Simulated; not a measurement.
# Barriers and T(E) in SiC/MgB2, part 2 of 5

Aim: where the metal's Fermi level sits in the semiconductor's gap in SiC/MgB2, and what the stack passes. The semiconductor is SiC zinc blende(111), undoped, with its far face capped by hydrogen, and the metal is MgB2 AlB2(0001), in direct contact. After relaxation the nearest pair at the metal is Mg–Si at 3.01 Å, at a slant. The common net has a side of 3.097 Å, which strains the semiconductor by +0.0 % and the metal by +0.9 %, against typed lattice constants near PBE's. The first steps treat the bulk crystals alone.

PBE DFT, plane waves, PAW files (the session's first sound run).

So far. Step 2 (Layer spacing of the electrode, 6 atoms, electrode SiC …): Little changed from the start: no atom moved by 0.005 Å and no cell edge by 0.1 %.

### 4. Relaxing the interfaces

System of this step: SiC/MgB2. The cell holds 20 atoms: 6 C, 6 Si, 3 Mg, 4 B and 1 H. Its edges and angles: a = 3.097 Å, b = 3.097 Å, c = 38.162 Å, α = 90.0°, β = 90.0°, γ = 120.0°. Vacuum lies along c.

The bonds at the contact set its dipole, and with it the barrier heights, so the interface is relaxed first in a short slab. The dipole correction removes the field between the unlike outer faces.

The input, input.yaml:

```yaml
crystal:
  lattice:
    - [3.097, 0.0, 0.0]
    - [-1.5485, 2.6820806755, 0.0]
    - [0.0, 0.0, 38.1624513168]
  atoms:
    - { symbol: C, position: [0.0, 0.0, 0.2096301397] }
    - { symbol: Si, position: [0.33333333, 0.66666667, 0.2261966015] }
    - { symbol: C, position: [0.33333333, 0.66666667, 0.2758959868] }
    - { symbol: Si, position: [0.66666667, 0.33333333, 0.2924624486] }
    - { symbol: C, position: [0.66666667, 0.33333333, 0.342161834] }
    - { symbol: Si, position: [0.0, 0.0, 0.3587282958] }
    - { symbol: C, position: [0.0, 0.0, 0.4090395293] }
    - { symbol: Si, position: [0.33333333, 0.66666667, 0.4256059911] }
    - { symbol: C, position: [0.33333333, 0.66666667, 0.4753053765] }
    - { symbol: Si, position: [0.66666667, 0.33333333, 0.4918718383] }
    - { symbol: C, position: [0.66666667, 0.33333333, 0.5415712237] }
    - { symbol: Si, position: [0.0, 0.0, 0.5581376855] }
    - { symbol: Mg, position: [0.33333333, 0.66666667, 0.6065101785] }
    - { symbol: B, position: [0.66666667, 0.33333333, 0.652475099] }
    - { symbol: B, position: [0.0, 0.0, 0.652475099] }
    - { symbol: Mg, position: [0.33333333, 0.66666667, 0.6984400194] }
    - { symbol: B, position: [0.66666667, 0.33333333, 0.7444049399] }
    - { symbol: B, position: [0.0, 0.0, 0.7444049399] }
    - { symbol: Mg, position: [0.33333333, 0.66666667, 0.7903698603] }
    - { symbol: H, position: [0.0, 0.0, 0.1808059955] }
kpoints:
  mp_grid: { grid: [8, 8, 1] }
scf:
  occupations: { method: fermi_dirac, width: 0.1 }
  max_iter: 150
hamiltonian:
  xc: pbe
efield:
  axis: 3
  dipole_correction: true
relax:
  f_tol: 0.04
  max_steps: 60
output:
  forces: true
```

On the command line:

```
> dft run input.yaml --threads 4 --pin off --max-ram 12288MiB --backend cpu --events-out ev --progress --plain --runs-dir out
```

Numbers of over 12 decimals in the logs are rounded to 6 here.

Log:

```text
[...]
Crystal: 20 atoms, lattice volume = 316.993 Å³
Basis set: ecut = 420 eV, 6151 PW (Γ), exchange–correlation on 48×48×512 points (8 copies of the dense FFT grid, shifted against one another)
Bands: 66, of which v1, the nominal top of the filled ones, is band 46 counted from 1 (45 counted from 0)
Symmetry: 6 space group operations
[...]
k-points: 10 of 64 (time reversal used)
[...]
SCF iter   1: F=—  HF=-11733.217597 eV  |F-HF|=—  |Δ(HF+E_count)|=         —  Δρ=4.33e-3  dr2=1.45e0  ethr=1.77e-3  p=-0.100 e·Å  D=-5.73e-2 V/Å  ΔV_dip=2.19 eV  dr2_dipole=1.09e0  V_vac-E_F(+/−)=3.83/1.62 eV  ⟨swp⟩=8.6  Hψ=3603  notcnv=0  defer=29
efield: sawtooth ramp at fractional position 0.9356 (placed from the atoms, in the widest stretch of the axis that holds none; the zero of the levels goes with the place), width 0.1000; the density the first Hamiltonian is built on has a dipole p = -0.100 e·Å; the dipole correction subtracts the counter field D = -5.73e-2 V/Å, which shifts the + side's vacuum level by +2.19 eV against the − side's; the planar-averaged density in the ramp window peaks in size at 2.2e-4 e/Å³
[...]
SCF iter   2: F=—  HF=-11733.234737 eV  |F-HF|=—  |Δ(HF+E_count)|=   1.71e-2  Δρ=5.44e-3  dr2=7.03e-1  ethr=1.59e-3  p=-0.024 e·Å  D=-1.37e-2 V/Å  ΔV_dip=0.52 eV  dr2_dipole=7.32e-3  V_vac-E_F(+/−)=4.03/3.50 eV  ⟨swp⟩=3.6  Hψ=1072  notcnv=0  defer=90
[...]
SCF iter   8: F=-11733.118101 eV  HF=-11733.118111 eV  |F-HF|=9.90e-6  |Δ(HF+E_count)|=   1.67e-5  Δρ=3.30e-5  dr2=1.30e-5  ethr=4.40e-8  p=-0.045 e·Å  D=-2.57e-2 V/Å  ΔV_dip=0.98 eV  dr2_dipole=5.57e-7  V_vac-E_F(+/−)=4.04/3.06 eV  ⟨swp⟩=4.0  Hψ=2252  notcnv=0
WARN: efield: at this solve's end the planar-averaged density reaches 4.47e-5 e/Å³ inside the ramp window [0.9094, 0.0618] (bound 1e-5 e/Å³); the window's nearer edge stands 4.54 Å from this solve's nearest atom along the axis. Its work functions, free energy, forces, stress, dipole, levels and responses can be off, and this figure does not tell by how much. A short vacuum, a low `basis.ecutwfc` or `basis.ecutrho_ratio` and negative occupations (`scf.occupations.method`) can put density there. See the manual's quickstart, § The vacuum guard
SCF 1 converged in 8 iterations: F = -11733.118101 eV  dr2 = 1.30e-5
[...]
relax step   1: F+E_penalty+E_count = -11733.11810089 eV  Δ(F+E_penalty+E_count) = +0.000e0 eV  max|allowed force component| = 2.612e0 eV/Å  Δτ_max = 0.0000 Å  (8 SCF iters, dr2 threshold 4.00e-5 eV, accepted)
[...]
SCF iter   1: F=—  HF=-11733.946708 eV  |F-HF|=—  |Δ(HF+E_count)|=         —  Δρ=1.24e-2  dr2=1.06e0  ethr=1.20e-3  p=-0.045 e·Å  D=-2.57e-2 V/Å  ΔV_dip=0.98 eV  dr2_dipole=1.79e-2  V_vac-E_F(+/−)=4.17/3.19 eV  ⟨swp⟩=1.0  Hψ=2718  notcnv=0  defer=90
efield: sawtooth ramp at fractional position 0.9356 (handed on by an earlier solve), width 0.1000; the density the first Hamiltonian is built on has a dipole p = -0.045 e·Å; the dipole correction subtracts the counter field D = -2.57e-2 V/Å, which shifts the + side's vacuum level by +0.98 eV against the − side's; the planar-averaged density in the ramp window peaks in size at 4.9e-5 e/Å³
[...]
SCF iter   2: F=—  HF=-11734.499546 eV  |F-HF|=—  |Δ(HF+E_count)|=   5.53e-1  Δρ=1.48e-2  dr2=4.78e1  ethr=1.16e-3  p=0.038 e·Å  D=2.14e-2 V/Å  ΔV_dip=-0.82 eV  dr2_dipole=4.49e1  V_vac-E_F(+/−)=3.45/4.27 eV  ⟨swp⟩=4.8  Hψ=1885  notcnv=0  defer=121  recentre
[...]
SCF iter  12: F=-11733.698072 eV  HF=-11733.698074 eV  |F-HF|=1.27e-6  |Δ(HF+E_count)|=   3.03e-5  Δρ=3.04e-5  dr2=3.54e-6  ethr=1.10e-7  p=-0.030 e·Å  D=-1.74e-2 V/Å  ΔV_dip=0.66 eV  dr2_dipole=8.70e-7  V_vac-E_F(+/−)=4.05/3.39 eV  ⟨swp⟩=3.5  Hψ=2129  notcnv=0
[...]
SCF 2 converged in 12 iterations: F = -11733.698072 eV  dr2 = 3.54e-6
[...]
relax step   2: F+E_penalty+E_count = -11733.69807234 eV  Δ(F+E_penalty+E_count) = -5.800e-1 eV  max|allowed force component| = 7.082e-1 eV/Å  Δτ_max = 0.1921 Å  (12 SCF iters, dr2 threshold 1.00e-4 eV, accepted)
[...]
SCF iter  11: F=-11733.848958 eV  HF=-11733.848964 eV  |F-HF|=5.53e-6  |Δ(HF+E_count)|=   1.82e-6  Δρ=2.32e-5  dr2=6.22e-6  ethr=3.45e-8  p=-0.020 e·Å  D=-1.17e-2 V/Å  ΔV_dip=0.45 eV  dr2_dipole=1.80e-7  V_vac-E_F(+/−)=4.07/3.63 eV  ⟨swp⟩=4.8  Hψ=1873  notcnv=0
[...]
SCF 3 converged in 11 iterations: F = -11733.848958 eV  dr2 = 6.22e-6
relax step   3: F+E_penalty+E_count = -11733.84895808 eV  Δ(F+E_penalty+E_count) = -1.509e-1 eV  max|allowed force component| = 2.048e-1 eV/Å  Δτ_max = 0.1947 Å  (11 SCF iters, dr2 threshold 3.14e-5 eV, accepted)
[...]
relax step   4: F+E_penalty+E_count = -11733.86260545 eV  Δ(F+E_penalty+E_count) = -1.365e-2 eV  max|allowed force component| = 1.513e-1 eV/Å  Δτ_max = 0.0977 Å  (10 SCF iters, dr2 threshold 3.08e-6 eV, accepted)
[...]
relax step   5: F+E_penalty+E_count = -11733.86155246 eV  Δ(F+E_penalty+E_count) = +1.053e-3 eV  max|allowed force component| = 1.821e-1 eV/Å  Δτ_max = 0.0240 Å  (7 SCF iters, dr2 threshold 1.91e-6 eV, rejected (line search))
SCF iter   1: F=—  HF=-11733.864295 eV  |F-HF|=—  |Δ(HF+E_count)|=         —  Δρ=4.52e-4  dr2=1.23e-3  ethr=2.40e-5  p=-0.022 e·Å  D=-1.24e-2 V/Å  ΔV_dip=0.47 eV  dr2_dipole=1.28e-4  V_vac-E_F(+/−)=4.05/3.58 eV  ⟨swp⟩=2.0  Hψ=1194  notcnv=0  defer=112
[...]
SCF iter   8: F=-11733.863771 eV  HF=-11733.863771 eV  |F-HF|=6.19e-9  |Δ(HF+E_count)|=   1.57e-8  Δρ=1.33e-6  dr2=5.66e-9  ethr=1.10e-10  p=-0.020 e·Å  D=-1.12e-2 V/Å  ΔV_dip=0.43 eV  dr2_dipole=1.06e-9  V_vac-E_F(+/−)=4.05/3.63 eV  ⟨swp⟩=4.9  Hψ=1856  notcnv=0
[...]
SCF 6 converged in 8 iterations: F = -11733.863771 eV  dr2 = 5.66e-9
relax step   6: F+E_penalty+E_count = -11733.86377097 eV  Δ(F+E_penalty+E_count) = -1.166e-3 eV  max|allowed force component| = 2.138e-2 eV/Å  Δτ_max = 0.0116 Å  (8 SCF iters, accepted)
SCF converged after 8 iterations
Free energy (F): -11733.863771 eV
[...]
Internal energy: -11733.810502 eV  (E = F + TS)
E sigma→0 (E₀):  -11733.837137 eV
Entropy (-TS):   -0.053269 eV (-2.663 meV/atom)
Fermi energy:    4.698122 eV
Dipole field:    D = -0.011234 V/Å  (p = -0.019680 e·Å, saw-weighted, corrected)
Work function:   Φ+ = 4.0534 eV (in doubt: plateau slope 1.1e-2 eV/Å)   Φ− = 3.6263 eV
Levels:          The Fermi level and band energies are counted from a zero that moves with the ramp; work functions are not
Vacuum region:   at the solve's end the planar-averaged density reaches 9.68e-5 e/Å³ inside the ramp window [0.9094, 0.0618] (bound 1e-5 e/Å³)
[...]
--- Forces (eV/Å), atoms counted from 1 ---
  atom   1  C     -0.00000000     0.00000000    -0.00303499
  atom   2  Si     0.00000000    -0.00000000    -0.00158053
  atom   3  C     -0.00000000     0.00000000     0.00206455
  atom   4  Si     0.00000000    -0.00000000    -0.00513254
  atom   5  C     -0.00000000     0.00000000     0.00517266
  atom   6  Si     0.00000000    -0.00000000    -0.00902836
  atom   7  C     -0.00000000     0.00000000     0.00838271
  atom   8  Si     0.00000000    -0.00000000    -0.00799022
  atom   9  C     -0.00000000     0.00000000     0.00914967
  atom  10  Si     0.00000000    -0.00000000    -0.01306049
  atom  11  C     -0.00000000     0.00000000     0.02137699
  atom  12  Si     0.00000000    -0.00000000    -0.01353279
  atom  13  Mg    -0.00000000     0.00000000     0.00359819
  atom  14  B     -0.00000000     0.00000000     0.00499151
  atom  15  B      0.00000000    -0.00000000    -0.00700540
  atom  16  Mg     0.00000000    -0.00000000     0.00098484
  atom  17  B     -0.00000000     0.00000000    -0.00836087
  atom  18  B      0.00000000    -0.00000000     0.00506070
  atom  19  Mg     0.00000000    -0.00000000     0.00675723
  atom  20  H      0.00000000    -0.00000000     0.00118412
  max |Σ_I F_I| component: 3.02e-6 eV/Å
--- Relaxed structure (6 steps of the walk, 5 accepted, 0 SCFs on fresh bases) ---
  F+E_penalty+E_count = -11733.86377097 eV   max|allowed force component| = 2.138e-2 eV/Å
  atoms:
    - { symbol: C, position: [1.2952601957406752e-17, -1.582067777313815e-17, 0.205562] }
    - { symbol: Si, position: [0.333333, 0.666667, 0.221185] }
    - { symbol: C, position: [0.333333, 0.666667, 0.270844] }
    - { symbol: Si, position: [0.666667, 0.333333, 0.287447] }
    - { symbol: C, position: [0.666667, 0.333333, 0.337117] }
    - { symbol: Si, position: [1.2952601957406749e-17, -1.5820677773138157e-17, 0.353693] }
    - { symbol: C, position: [1.2952601957406749e-17, -1.5820677773138157e-17, 0.403364] }
    - { symbol: Si, position: [0.333333, 0.666667, 0.419941] }
    - { symbol: C, position: [0.333333, 0.666667, 0.469626] }
    - { symbol: Si, position: [0.666667, 0.333333, 0.486156] }
    - { symbol: C, position: [0.666667, 0.333333, 0.535796] }
[...]
- { symbol: Mg, position: [0.333333, 0.666667, 0.616522] }
    - { symbol: B, position: [0.666667, 0.333333, 0.662248] }
    - { symbol: B, position: [1.295260195740675e-17, -1.5820677773138178e-17, 0.662542] }
    - { symbol: Mg, position: [0.333333, 0.666667, 0.708105] }
    - { symbol: B, position: [0.666667, 0.333333, 0.754562] }
    - { symbol: B, position: [1.2952601957406746e-17, -1.5820677773138188e-17, 0.754273] }
    - { symbol: Mg, position: [0.333333, 0.666667, 0.797829] }
    - { symbol: H, position: [1.2952601957406752e-17, -1.582067777313815e-17, 0.176579] }
```

The job ended after 26 s (4 threads of Intel Xeon Platinum 8488C (Sapphire Rapids), shared host; peak memory 0.88 GiB).

Relaxation path:

| step | energy less that of the first step (eV) | largest force component (eV/Å) |
| --- | --- | --- |
| 1 | 0.0000 | 2.6120 |
| 2 | -0.5800 | 0.7082 |
| 3 | -0.7309 | 0.2048 |
| 4 | -0.7445 | 0.1513 |
| 5 | -0.7435 | 0.1821 |
| 6 | -0.7457 | 0.0214 |

Relaxation step 5 was tried and not accepted.

The run keeps the 6 symmetry operations that it works with, so distortions that break them were not tested.

The atoms that moved most (Å):

| atom | dx | dy | dz | length |
| --- | --- | --- | --- | --- |
| B17 | 0.000 | 0.000 | 0.388 | 0.388 |
| B15 | 0.000 | 0.000 | 0.384 | 0.384 |
| Mg13 | 0.000 | 0.000 | 0.382 | 0.382 |
| B18 | 0.000 | 0.000 | 0.377 | 0.377 |
| B14 | 0.000 | 0.000 | 0.373 | 0.373 |
| Mg16 | 0.000 | 0.000 | 0.369 | 0.369 |
| Mg19 | 0.000 | 0.000 | 0.285 | 0.285 |
| C11 | 0.000 | 0.000 | -0.220 | 0.220 |

Final coordinates:

```cif
data_structure
_symmetry_space_group_name_H-M 'P 1'
_symmetry_Int_Tables_number 1
_cell_length_a 3.0970
_cell_length_b 3.0970
_cell_length_c 38.1625
_cell_angle_alpha 90.000
_cell_angle_beta 90.000
_cell_angle_gamma 120.000
_cell_volume 316.99
loop_
_atom_site_label
_atom_site_type_symbol
_atom_site_fract_x
_atom_site_fract_y
_atom_site_fract_z
_atom_site_occupancy
C1 C 0.00000 0.00000 0.20556 1
Si2 Si 0.33333 0.66667 0.22119 1
C3 C 0.33333 0.66667 0.27084 1
Si4 Si 0.66667 0.33333 0.28745 1
C5 C 0.66667 0.33333 0.33712 1
Si6 Si 0.00000 0.00000 0.35369 1
C7 C 0.00000 0.00000 0.40336 1
Si8 Si 0.33333 0.66667 0.41994 1
C9 C 0.33333 0.66667 0.46963 1
Si10 Si 0.66667 0.33333 0.48616 1
C11 C 0.66667 0.33333 0.53580 1
Si12 Si 0.00000 0.00000 0.55310 1
Mg13 Mg 0.33333 0.66667 0.61652 1
B14 B 0.66667 0.33333 0.66225 1
B15 B 0.00000 0.00000 0.66254 1
Mg16 Mg 0.33333 0.66667 0.70811 1
B17 B 0.66667 0.33333 0.75456 1
B18 B 0.00000 0.00000 0.75427 1
Mg19 Mg 0.33333 0.66667 0.79783 1
H20 H 0.00000 0.00000 0.17658 1
```

Numbers from this step:

```yaml
free_energy: -11733.8638 eV
fermi_energy: 4.698 eV
```

The largest force component on a free atom ends at 0.021 eV/Å. At one or more of this run's solves the program warned of density in the dipole ramp over its bound, where dipole, forces and levels can be off.

[end of part 2 of 5]

[Logs are printed without paths, hosts, clocks, repeated set-up lines and the standing remarks that a program may print on its own settings, such as how far it seeks lower states.]

[Hosts, paths, dates, database ids (printed as entryN), source tags and the programs' standing remarks are cut or masked in the printed files.]
